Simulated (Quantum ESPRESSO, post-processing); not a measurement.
# 1T-MnSe2, 1 layer: parallel layout and speed, part 4 of 4

Which layout of ranks, pools and threads suits 1T-MnSe2, 1 layer? The physics should not care; the clock does.

Quantum ESPRESSO 7.5; plane-wave DFT, PBE, GBRV ultrasoft pseudopotentials.

So far. Step 6 (Ground state: 2 ranks, 1 pool, 2 threads a rank): Counted from each run's own zero (the Fermi level), the vacuum level differs from the first run's by +1 meV. Step 7 (SCF with pw.x: 1 rank, 1 pool, 4 threads a rank): Counted from each run's own zero (the Fermi level), the vacuum level differs from the first run's by -1 meV.

## (8) Ground state: 2 ranks, 2 pools, 1 thread a rank

File c6.in:

```
&control
  prefix = 'c6'
  outdir = './out'
  pseudo_dir = './pseudo'
  calculation = 'scf'
  tprnfor = .true.
/
&system
  ibrav = 0
  nat = 3
  ntyp = 2
  ecutwfc = 40
  ecutrho = 200
  occupations = 'smearing'
  smearing = 'fd'
  degauss = 0.004
  assume_isolated = 'esm'
  esm_bc = 'bc1'
  nspin = 2
  starting_magnetization(2) = 0.67
/
&electrons
  conv_thr = 1e-07
  mixing_beta = 0.4
  electron_maxstep = 120
  mixing_mode = 'local-TF'
/
ATOMIC_SPECIES
  Se  78.9710  se_pbe_v1.uspp.F.UPF
  Mn  54.9380  mn_pbe_v1.5.uspp.F.UPF
CELL_PARAMETERS angstrom
  3.49000000000000 0.00000000000000 0.00000000000000
  -1.74500000000000 3.02242865920769 0.00000000000000
  0.00000000000000 0.00000000000000 19.86063466151598
ATOMIC_POSITIONS crystal
  Se  0.666666666667 0.333333333333 -0.072017705131
  Mn  0.000000000000 0.000000000000 0.000000000000
  Se  0.333333333333 0.666666666667 0.072017705131
K_POINTS automatic
  12 12 1 0 0 0
```

Command:

```
$ OMP_NUM_THREADS=1 mpirun -n 2 pw.x -nk 2 -in c6.in > c6.out
```

What it wrote:

```text
[banner, memory and clock lines left out]
Program PWSCF v.7.5 starts
[...]
Message from routine setup:
[...]
number of electrons       =        27.00
     number of Kohn-Sham states=           18
     kinetic-energy cutoff     =      40.0000  Ry
     charge density cutoff     =     200.0000  Ry
[...]
number of k points=    19  Fermi-Dirac smearing, width (Ry)=  0.0040
[...]
Dense  grid:    67543 G-vectors     FFT dimensions: (  30,  30, 180)
[...]
negative rho (up, down):  5.500E-04 1.255E-04
     Starting wfcs are   21 randomized atomic wfcs
[...]
negative rho (up, down):  9.197E-04 3.059E-04
[...]
estimated scf accuracy    <       1.65782392 Ry
     total magnetization       =     3.06 Bohr mag/cell
     absolute magnetization    =     4.95 Bohr mag/cell
[...]
negative rho (up, down):  1.167E-03 1.007E-03
[...]
estimated scf accuracy    <       0.43428649 Ry
     total magnetization       =     3.09 Bohr mag/cell
     absolute magnetization    =     4.95 Bohr mag/cell
[...]
negative rho (up, down):  1.061E-03 9.382E-04
[...]
estimated scf accuracy    <       0.06975753 Ry
     total magnetization       =     3.02 Bohr mag/cell
     absolute magnetization    =     4.30 Bohr mag/cell
[...]
negative rho (up, down):  9.822E-04 8.379E-04
[...]
estimated scf accuracy    <       0.06826143 Ry
     total magnetization       =     3.01 Bohr mag/cell
     absolute magnetization    =     4.13 Bohr mag/cell
[...]
negative rho (up, down):  3.376E-05 4.306E-07
[...]
estimated scf accuracy    <       0.06374732 Ry
     total magnetization       =     3.00 Bohr mag/cell
     absolute magnetization    =     4.09 Bohr mag/cell
[...]
negative rho (up, down):  7.292E-04 5.204E-04
[...]
estimated scf accuracy    <       0.22460210 Ry
     total magnetization       =     3.00 Bohr mag/cell
     absolute magnetization    =     3.54 Bohr mag/cell
[...]
negative rho (up, down):  6.029E-04 4.580E-04
[...]
estimated scf accuracy    <       0.05722628 Ry
     total magnetization       =     2.75 Bohr mag/cell
     absolute magnetization    =     3.60 Bohr mag/cell
[...]
negative rho (up, down):  4.039E-04 1.550E-04
[...]
estimated scf accuracy    <       0.04213899 Ry
     total magnetization       =     2.76 Bohr mag/cell
     absolute magnetization    =     3.57 Bohr mag/cell
[...]
negative rho (up, down):  3.576E-04 3.566E-05
[...]
estimated scf accuracy    <       0.01222725 Ry
     total magnetization       =     2.81 Bohr mag/cell
     absolute magnetization    =     3.51 Bohr mag/cell
[...]
negative rho (up, down):  5.811E-04 7.352E-05
[...]
estimated scf accuracy    <       0.00171560 Ry
     total magnetization       =     2.84 Bohr mag/cell
     absolute magnetization    =     3.39 Bohr mag/cell
[...]
negative rho (up, down):  5.978E-04 7.296E-05
[...]
estimated scf accuracy    <       0.00490761 Ry
     total magnetization       =     2.82 Bohr mag/cell
     absolute magnetization    =     3.34 Bohr mag/cell
[...]
negative rho (up, down):  1.144E-03 3.541E-04
[...]
estimated scf accuracy    <       0.00136707 Ry
     total magnetization       =     2.84 Bohr mag/cell
     absolute magnetization    =     3.33 Bohr mag/cell
[...]
negative rho (up, down):  1.468E-03 5.733E-04
[...]
estimated scf accuracy    <       0.00019951 Ry
     total magnetization       =     2.84 Bohr mag/cell
     absolute magnetization    =     3.30 Bohr mag/cell
[...]
negative rho (up, down):  1.501E-03 5.408E-04
[...]
estimated scf accuracy    <       0.00016974 Ry
     total magnetization       =     2.85 Bohr mag/cell
     absolute magnetization    =     3.30 Bohr mag/cell
[...]
negative rho (up, down):  1.791E-03 7.033E-04
[...]
estimated scf accuracy    <       0.00007262 Ry
     total magnetization       =     2.85 Bohr mag/cell
     absolute magnetization    =     3.31 Bohr mag/cell
[...]
negative rho (up, down):  1.991E-03 8.868E-04
[...]
estimated scf accuracy    <       0.00009046 Ry
     total magnetization       =     2.85 Bohr mag/cell
     absolute magnetization    =     3.33 Bohr mag/cell
[...]
negative rho (up, down):  2.098E-03 9.867E-04
[...]
estimated scf accuracy    <       0.00003251 Ry
     total magnetization       =     2.85 Bohr mag/cell
     absolute magnetization    =     3.33 Bohr mag/cell
[...]
negative rho (up, down):  2.067E-03 9.595E-04
[...]
estimated scf accuracy    <       0.00000040 Ry
     total magnetization       =     2.85 Bohr mag/cell
     absolute magnetization    =     3.33 Bohr mag/cell
[...]
negative rho (up, down):  2.075E-03 9.651E-04
[...]
estimated scf accuracy    <       0.00000061 Ry
     total magnetization       =     2.85 Bohr mag/cell
     absolute magnetization    =     3.33 Bohr mag/cell
[...]
negative rho (up, down):  2.075E-03 9.648E-04
[...]
estimated scf accuracy    <       0.00000071 Ry
     total magnetization       =     2.85 Bohr mag/cell
     absolute magnetization    =     3.33 Bohr mag/cell
[...]
negative rho (up, down):  2.075E-03 9.653E-04
[...]
estimated scf accuracy    <       0.00000052 Ry
     total magnetization       =     2.85 Bohr mag/cell
     absolute magnetization    =     3.33 Bohr mag/cell
[...]
negative rho (up, down):  2.089E-03 9.822E-04
[...]
estimated scf accuracy    <       0.00000045 Ry
     total magnetization       =     2.85 Bohr mag/cell
     absolute magnetization    =     3.33 Bohr mag/cell
[...]
negative rho (up, down):  2.095E-03 9.888E-04
[...]
the Fermi energy is    -5.0936 ev
!    total energy              =    -298.51863909 Ry
     estimated scf accuracy    <       0.00000003 Ry
     smearing contrib. (-TS)   =      -0.00074666 Ry
     internal energy E=F+TS    =    -298.51789243 Ry
[...]
one-electron contribution =     431.05732155 Ry
     hartree contribution      =    -219.04218206 Ry
     xc contribution           =     -85.95452972 Ry
     ewald contribution        =    -424.57850220 Ry
     total magnetization       =     2.85 Bohr mag/cell
     absolute magnetization    =     3.33 Bohr mag/cell
     convergence has been achieved in  23 iterations
     negative rho (up, down):  2.095E-03 9.888E-04
[...]
Total force =     0.000583     Total SCF correction =     0.000476
[...]
```

It took 1.8 min on 2 MPI ranks of Arm Neoverse V2, shared host; peak memory 0.47 GiB.

This step gave:

```
Fermi energy                                                   : -5.094 eV
vacuum line at the lower end of the cell, over the Fermi level : 5.094 eV
vacuum line at the upper end of the cell, over the Fermi level : 5.094 eV
```

The program's own clock; routines nest. Time by routine:

```
   routine  wall time (s)  calls
     PWSCF          108.6      1
 electrons          106.2      1
   c_bands          78.19     23
   cegterg          69.67    445
     h_psi          54.82   2916
      fftw          50.03  61216
  vloc_psi          47.37   2916
  sum_band          15.45     23
   mix_rho           6.08     23
    calbec           4.63   3429
      newd           4.24     24
add_vuspsi           3.76   2916
     s_psi           3.63   2916
      ffts           3.63   2800
```

Counted from each run's own zero (the Fermi level), the vacuum level differs from the first run's by +1 meV.

## (9) Self-consistent run: 1 rank, 1 pool, 1 thread a rank

c7.in, as its differences from the input of step 8:

```diff
@@ -1,3 +1,3 @@
 &control
-  prefix = 'c6'
+  prefix = 'c7'
   outdir = './out'
```

Command:

```
$ OMP_NUM_THREADS=1 pw.x -nk 1 -in c7.in > c7.out
```

What it wrote:

```text
[banner, memory and clock lines left out]
Program PWSCF v.7.5 starts
[...]
Message from routine setup:
[...]
number of electrons       =        27.00
     number of Kohn-Sham states=           18
     kinetic-energy cutoff     =      40.0000  Ry
     charge density cutoff     =     200.0000  Ry
[...]
number of k points=    19  Fermi-Dirac smearing, width (Ry)=  0.0040
[...]
Dense  grid:    67543 G-vectors     FFT dimensions: (  30,  30, 180)
[...]
negative rho (up, down):  5.500E-04 1.255E-04
     Starting wfcs are   21 randomized atomic wfcs
[...]
negative rho (up, down):  9.133E-04 2.864E-04
[...]
estimated scf accuracy    <       1.65744412 Ry
     total magnetization       =     3.06 Bohr mag/cell
     absolute magnetization    =     4.95 Bohr mag/cell
[...]
negative rho (up, down):  1.149E-03 9.478E-04
[...]
estimated scf accuracy    <       0.43419457 Ry
     total magnetization       =     3.09 Bohr mag/cell
     absolute magnetization    =     4.95 Bohr mag/cell
[...]
negative rho (up, down):  1.015E-03 8.643E-04
[...]
estimated scf accuracy    <       0.06923269 Ry
     total magnetization       =     3.02 Bohr mag/cell
     absolute magnetization    =     4.30 Bohr mag/cell
[...]
negative rho (up, down):  9.534E-04 7.944E-04
[...]
estimated scf accuracy    <       0.06658528 Ry
     total magnetization       =     3.01 Bohr mag/cell
     absolute magnetization    =     4.12 Bohr mag/cell
[...]
negative rho (up, down):  1.049E-04 6.509E-06
[...]
estimated scf accuracy    <       0.06217521 Ry
     total magnetization       =     2.99 Bohr mag/cell
     absolute magnetization    =     4.08 Bohr mag/cell
[...]
negative rho (up, down):  7.752E-04 5.286E-04
[...]
estimated scf accuracy    <       0.22873345 Ry
     total magnetization       =     3.00 Bohr mag/cell
     absolute magnetization    =     3.54 Bohr mag/cell
[...]
negative rho (up, down):  6.337E-04 4.612E-04
[...]
estimated scf accuracy    <       0.05597034 Ry
     total magnetization       =     2.75 Bohr mag/cell
     absolute magnetization    =     3.60 Bohr mag/cell
[...]
negative rho (up, down):  4.165E-04 1.508E-04
[...]
estimated scf accuracy    <       0.04219346 Ry
     total magnetization       =     2.75 Bohr mag/cell
     absolute magnetization    =     3.57 Bohr mag/cell
[...]
negative rho (up, down):  3.392E-04 3.101E-05
[...]
estimated scf accuracy    <       0.01220814 Ry
     total magnetization       =     2.81 Bohr mag/cell
     absolute magnetization    =     3.51 Bohr mag/cell
[...]
negative rho (up, down):  5.494E-04 6.287E-05
[...]
estimated scf accuracy    <       0.00137589 Ry
     total magnetization       =     2.84 Bohr mag/cell
     absolute magnetization    =     3.39 Bohr mag/cell
[...]
negative rho (up, down):  5.809E-04 6.694E-05
[...]
estimated scf accuracy    <       0.00463665 Ry
     total magnetization       =     2.82 Bohr mag/cell
     absolute magnetization    =     3.33 Bohr mag/cell
[...]
negative rho (up, down):  1.334E-03 5.009E-04
[...]
estimated scf accuracy    <       0.00137192 Ry
     total magnetization       =     2.84 Bohr mag/cell
     absolute magnetization    =     3.32 Bohr mag/cell
[...]
negative rho (up, down):  1.365E-03 4.872E-04
[...]
estimated scf accuracy    <       0.00042524 Ry
     total magnetization       =     2.84 Bohr mag/cell
     absolute magnetization    =     3.30 Bohr mag/cell
[...]
negative rho (up, down):  1.453E-03 4.945E-04
[...]
estimated scf accuracy    <       0.00014319 Ry
     total magnetization       =     2.85 Bohr mag/cell
     absolute magnetization    =     3.31 Bohr mag/cell
[...]
negative rho (up, down):  1.874E-03 7.948E-04
[...]
estimated scf accuracy    <       0.00003498 Ry
     total magnetization       =     2.85 Bohr mag/cell
     absolute magnetization    =     3.32 Bohr mag/cell
[...]
negative rho (up, down):  2.066E-03 9.626E-04
[...]
estimated scf accuracy    <       0.00000699 Ry
     total magnetization       =     2.85 Bohr mag/cell
     absolute magnetization    =     3.33 Bohr mag/cell
[...]
negative rho (up, down):  2.041E-03 9.390E-04
[...]
estimated scf accuracy    <       0.00001344 Ry
     total magnetization       =     2.85 Bohr mag/cell
     absolute magnetization    =     3.33 Bohr mag/cell
[...]
negative rho (up, down):  2.071E-03 9.662E-04
[...]
estimated scf accuracy    <       0.00000406 Ry
     total magnetization       =     2.85 Bohr mag/cell
     absolute magnetization    =     3.33 Bohr mag/cell
[...]
negative rho (up, down):  2.061E-03 9.553E-04
[...]
estimated scf accuracy    <       0.00000125 Ry
     total magnetization       =     2.85 Bohr mag/cell
     absolute magnetization    =     3.33 Bohr mag/cell
[...]
negative rho (up, down):  2.075E-03 9.691E-04
[...]
estimated scf accuracy    <       0.00000031 Ry
     total magnetization       =     2.85 Bohr mag/cell
     absolute magnetization    =     3.33 Bohr mag/cell
[...]
negative rho (up, down):  2.089E-03 9.834E-04
[...]
estimated scf accuracy    <       0.00000010 Ry
     total magnetization       =     2.85 Bohr mag/cell
     absolute magnetization    =     3.33 Bohr mag/cell
[...]
negative rho (up, down):  2.095E-03 9.887E-04
[...]
the Fermi energy is    -5.0938 ev
!    total energy              =    -298.51863912 Ry
     estimated scf accuracy    <       0.00000001 Ry
     smearing contrib. (-TS)   =      -0.00074623 Ry
     internal energy E=F+TS    =    -298.51789290 Ry
[...]
one-electron contribution =     431.05922819 Ry
     hartree contribution      =    -219.04390981 Ry
     xc contribution           =     -85.95470908 Ry
     ewald contribution        =    -424.57850220 Ry
     total magnetization       =     2.85 Bohr mag/cell
     absolute magnetization    =     3.33 Bohr mag/cell
     convergence has been achieved in  22 iterations
     negative rho (up, down):  2.095E-03 9.887E-04
[...]
Total force =     0.000781     Total SCF correction =     0.000176
[...]
```

Run time: 2.9 min. Hardware: 1 MPI rank; peak memory 0.38 GiB.

Read from the output:

| Quantity | Value |
| --- | --- |
| site moments | -0.0754, 2.869, -0.0754 μB |

The program's own clock; routines nest. Time by routine:

```
     routine  wall time (s)   calls
       PWSCF          176.5       1
   electrons          172.4       1
     c_bands          127.8      22
     cegterg          122.8     836
       h_psi          96.89    5837
        fftw          89.06  108444
    vloc_psi          83.52    5837
    sum_band          29.17      22
      calbec           8.43    6825
        newd           7.72      23
  add_vuspsi           6.75    5837
       s_psi           6.48    5837
h_psi:calbec           6.32    5837
     mix_rho           5.81      22
```

Counted from each run's own zero (the Fermi level), the vacuum level differs from the first run's by +1 meV.

## (10) The series side by side

All levels:

```
                             level  vacuum level over the Fermi level (eV)  its change from the first (meV)  energy from the first (meV an atom)  SCF iterations  wall time (s)  peak memory (GiB)  CPU time (s)
 4 ranks, 4 pools, 1 thread a rank                                   5.092                                0                                    0              24          62.52               0.65         249.8
 4 ranks, 2 pools, 1 thread a rank                                   5.092                             -0.3                              9.75e-4              24          59.18               0.46         236.4
  4 ranks, 1 pool, 1 thread a rank                                   5.093                              0.8                              1.13e-4              23          56.52               0.51         225.8
2 ranks, 2 pools, 2 threads a rank                                   5.094                              1.8                             0.001156              24          265.7               0.48           668
 2 ranks, 1 pool, 2 threads a rank                                   5.093                              0.6                              5.44e-4              20          67.53               0.43         207.3
  1 rank, 1 pool, 4 threads a rank                                   5.092                             -0.5                             -2.49e-4              21          721.5               0.38          1302
 2 ranks, 2 pools, 1 thread a rank                                   5.094                              1.1                              8.84e-4              23          109.1               0.47         218.1
   1 rank, 1 pool, 1 thread a rank                                   5.094                              1.3                             -2.27e-4              22            177               0.38         176.9
```

## (11) Worked from the printed numbers

Efficiency = (t₁ n₁)/(t₂ n₂) an iteration = (177.0/22 × 1) / (56.5/23 × 4) = 0.82.

## (12) What came out

```
fastest                            : 4 ranks, 1 pool, 1 thread a rank: 57 s, 23 iterations
slowest that converged             : 1 rank, 1 pool, 4 threads a rank: 12 min, 21 iterations
largest change of the vacuum level : 2 meV
```

The fastest choice is 4 ranks, 1 pool, 1 thread a rank: 57 s, 23 iterations. From 1 to 4 cores the time an iteration falls from 8.0 to 2.5 s, a parallel efficiency of 82 % by this measure and of 78 % in wall time; iterations differ in number and cost. On all 4 cores the layouts span 2.5 s (4 ranks, 1 pool, 1 thread a rank) to 34 s an iteration (1 rank, 1 pool, 4 threads a rank), and 0.38 to 0.65 GiB. Some layouts with several threads a rank ran hardly faster than one core, or slower; the cause (binding, or neighbours on the host) was not examined. The vacuum level differs by up to 2 meV between layouts, the slack that the SCF threshold leaves. Iteration counts run from 20 to 24 with the layout alone. The times come from a shared host and are rough. Peak memory is sampled during the run and can miss the peak. The geometry is as built, not relaxed.

[Logs are printed without paths, hosts, clocks, repeated set-up lines and the standing remarks that a program may print on its own settings, such as how far it seeks lower states.]

[Hosts, paths, dates, database ids (printed as entryN), source tags and the programs' standing remarks are cut or masked in the printed files.]

[Maps of the electrostatic potential energy from the unnamed code leave out the sawtooth potential of an applied field or a dipole correction, so their vacuum need not be flat; planar profiles and work functions include it.]
